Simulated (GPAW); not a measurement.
# A GW run on CaCl2 (1T monolayer) in GPAW, with inputs changed

What do changed inputs do to GW on CaCl2 (1T monolayer)?

Main program and level: GPAW 26.7.0; PBE and many-body steps on it, plane waves.

## (1) The starting structure

The cell holds 3 atoms: 1 Ca and 2 Cl. Its edges and angles: a = 4.131 Å, b = 4.131 Å, c = 14.200 Å, α = 90.0°, β = 90.0°, γ = 120.0°. Vacuum lies along c.

As a file:

```xyz
3
Lattice="4.1313 0.0000 0.0000 -2.0656 3.5778 0.0000 0.0000 0.0000 14.2000" Properties=species:S:1:pos:R:3
Ca    0.0000    0.0000    7.1000
Cl    0.0000    2.3852    8.4976
Cl    2.0656    1.1926    5.7024
```

The structure was relaxed with PBE. The runs that relaxed it are not among those shown.

## (2) Base

This step: GPAW 26.7.0; G0W0 on PBE, plane waves, PAW.

Now the one-shot GW correction: screening in the RPA, then the self-energy of the levels asked for.

run.py

```python
import json
import numpy as np
from gpaw.mpi import world
from gpaw.response.g0w0 import G0W0

gw = G0W0('full.gpw',
    filename='gw',
    kpts=[0, 1, 3, 6],
    bands=(10, 14),
    ecut=24,
    nbands=56,
    truncation='2D',
    integrate_gamma='sphere',
    q0_correction=True,
    frequencies={'type': 'nonlinear', 'domega0': 0.15, 'omega2': 15.0},
    eta=0.1,
    nblocksmax=True)
gw.calculate()
res = {mode: {k: v for k, v in r.items() if k != 'sigma_eskwn'}
       for mode, r in gw.all_results.items()}

if world.rank == 0:
    with open('result.json', 'w') as f:
        json.dump(res, f, default=lambda x: x.tolist())
```

Run with:

```sh
$ mpirun -n 8 gpaw python run.py
```

Numbers of over 12 decimals in the logs are rounded to 6 here.

What it wrote:

```text
Using integrator: PointIntegrator
NonLinearFrequencyDescriptor(from 0.000 to 62.662 eV, 154 points)
Nonperiodic BCs:  [False False  True]
Using integrator: PointIntegrator
NonLinearFrequencyDescriptor(from 0.000 to 62.662 eV, 154 points)
Nonperiodic BCs:  [False False  True]
Applying analytical 2D correction to W:
    Evaluating Gamma point contribution to W on a 21x21x1 grid
  ___  _ _ _
 |   || | | |
 | | || | | |
 |__ ||_____|
 |___|

BZ k-points: Symmetries present (total): 12

  [... matrices ...]
36 k-points: 6 x 6 x 1 Monkhorst-Pack grid + [1/12,1/12,0.000000]
7 k-points in the irreducible part of the Brillouin zone
       k-points in crystal coordinates                weights
   0:     0.00000000    0.00000000    0.00000000          1/36
   1:     0.16666667    0.00000000    0.00000000          6/36
   2:     0.33333333   -0.16666667    0.00000000          6/36
   3:     0.33333333    0.00000000    0.00000000          6/36
   4:     0.33333333    0.33333333    0.00000000          2/36
   5:     0.50000000    0.33333333    0.00000000         12/36
   6:     0.50000000    0.50000000    0.00000000          3/36

Distributing spins, k-points and bands (1 x 4 x 4) over 1 process
Number of blocks: 8

Quasi particle states:
k-points (IBZ indices): [0, 1, 3, 6]
Band range: (10, 14)
  [... matrices ...]
Computational parameters:
Plane wave cut-off: 24 eV
Number of bands: 56
Coulomb cutoff: 2D
Broadening: 0.1 eV

fxc modes: GW
Kernel: RPA
Using full-frequency real axis integration
Summing all q:

Calculating screened Coulomb potential
2D Coulomb truncation
NonLinearFrequencyDescriptor(from 0.000 to 62.662 eV, 154 points)
Removing empty qpoint cache files...

Calculating chi0 body with:
    Ground state adapter containing:
    Number of spins: 1
    Number of kpoints: 36
    Number of irreducible kpoints: 7
    Number of completely occupied states: 12
    Number of partially occupied states: 12
    Occupied states memory: 5.652466 M / cpu

    Linear response parametrization:
    q_c: [1.3877787807814457e-17, 1.3877787807814457e-17, 0.0]
    Number of frequency points: 154
    Planewave cutoff: 24.0
    Number of bands: 56
    Number of planewaves: 65
    Broadening (eta): 0.1
    comm.size: 8
    kncomm.size: 1
    blockcomm.size: 8

    Memory estimate of potentially large arrays:
        chi0_wGG: 1.241016 M / cpu
Integrating chi0 body.

Symmetries of q_c:
    Direct symmetries (Uq -> q): 12
    Indirect symmetries (TUq -> q): 0
In total 12 allowed symmetries.

  [... matrices ...]
7 groups of equivalent kpoints. 80.555556% reduction.

Integral kind: spectral function
Integrating chi0 head and wings.

Symmetries of q_c:
    Direct symmetries (Uq -> q): 12
    Indirect symmetries (TUq -> q): 0
In total 12 allowed symmetries.

  [... matrices ...]
7 groups of equivalent kpoints. 80.555556% reduction.

Integral kind: spectral function wings

Calculating chi0 body with:
    Ground state adapter containing:
    Number of spins: 1
    Number of kpoints: 36
    Number of irreducible kpoints: 7
    Number of completely occupied states: 12
    Number of partially occupied states: 12
[... the further q-points ...]

Results:
f:      Occupation numbers
eps:     KS-eigenvalues [eV]
vxc:     KS vxc [eV]
exx:     Exact exchange [eV]
sigma:   Self-energies [eV]
dsigma:  Self-energy derivatives
Z:       Renormalization factors
qp:      QP-energies [eV]

k-point 0 (0): (0.000, 0.000, 0.000)                GW
band       f     eps     vxc     exx   sigma  dsigma       Z      qp
                                                                   GW
  10   1.000  -4.951 -16.781 -21.044   2.306  -0.208   0.828  -6.571
  11   1.000  -4.926 -15.977 -20.331   2.259  -0.211   0.826  -6.656
  12   0.000   1.256  -8.372  -4.314  -2.182  -0.145   0.874   2.895
  13   0.000   1.606 -14.384  -7.383  -2.732  -0.190   0.840   5.193

k-point 1 (1): (0.167, 0.000, 0.000)                GW
band       f     eps     vxc     exx   sigma  dsigma       Z      qp
                                                                   GW
  10   1.000  -5.062 -16.614 -20.896   2.301  -0.208   0.828  -6.702
  11   1.000  -4.823 -16.400 -20.718   2.287  -0.205   0.830  -6.508
[...]
k-point 2 (3): (0.333, 0.000, 0.000)                GW
band       f     eps     vxc     exx   sigma  dsigma       Z      qp
                                                                   GW
[...]
k-point 3 (6): (0.500, 0.500, 0.000)                GW
band       f     eps     vxc     exx   sigma  dsigma       Z      qp
                                                                   GW
[...]
11   1.000  -5.199 -16.062 -20.526   2.324  -0.213   0.824  -6.963
  12   0.000   0.990 -12.731  -6.707  -2.460  -0.171   0.854   4.035
  13   0.000   2.350 -15.106  -7.723  -2.879  -0.209   0.827   6.076
```

The job ended after 20 s (8 MPI ranks of Arm Neoverse V2, shared host; peak memory 2.4 GiB).

This step gave:

| Item | Value |
| --- | --- |
| G0W0 gap on the mesh | 9.403 eV |
| least direct G0W0 gap on the computed points | 9.467 eV |
| Z at the valence top | 0.8299 |
| Z at the conduction bottom | 0.8737 |
| starting gap on the mesh | 5.813 eV |
| k of the valence top | 0.1667, 0, 0 |
| k of the conduction bottom | 0, 0, 0 |

The gap on the mesh goes from 5.81 eV to 9.40 eV, a correction of +3.59 eV.

## (3) Response cutoff of 2 eV

Changes to run.py since step 2:

```diff
@@ -9,4 +9,4 @@
     bands=(10, 14),
-    ecut=24,
-    nbands=56,
+    ecut=2,
+    nbands=32,
     truncation='2D',
```

Run with:

```sh
$ mpirun -n 8 gpaw python run.py
```

What it wrote:

```text

--- the script ended with ---
AssertionError
```

Run time: 12 s. Hardware: 8 MPI ranks; peak memory 1.5 GiB.

The run stopped with an error after 12 s.

The fault put into this input: response cutoff of 2 eV.

## (4) The runs together

Times are wall times on 8 MPI ranks of Arm Neoverse V2, shared host, good to a factor of about two.

| run | mesh | bands | screening cutoff (eV) | DFT gap (eV) | gap on the mesh (eV) | direct (eV) | time |
| --- | --- | --- | --- | --- | --- | --- | --- |
| base | 6×6×1 | 56 | 24 | 5.813 | 9.403 | 9.467 | 20 s |

## (5) Summary of results

```
base         : 9.403 eV
known limits : not at the basis limit
```

In words: Bands and cutoff are finite, so the gap is not at the basis limit. The miss can reach some tenths of an eV and take either sign; the mesh is an error of its own. These stock PAW sets were not made for GW. Mesh or cutoff lie under what a gap needs, so these runs test behaviour and cost; their gaps are not to be quoted.

[Paths, hosts, dates, memory and timing lines, banners, echoed tables and standing remarks are left out of the program output.]

[Logs are printed without paths, hosts, clocks, repeated set-up lines and the standing remarks that a program may print on its own settings, such as how far it seeks lower states.]

[Runs of the session that timed out or met a known fault of the program may be left out.]

[Hosts, paths, dates, database ids (printed as entryN), source tags and the programs' standing remarks are cut or masked in the printed files.]
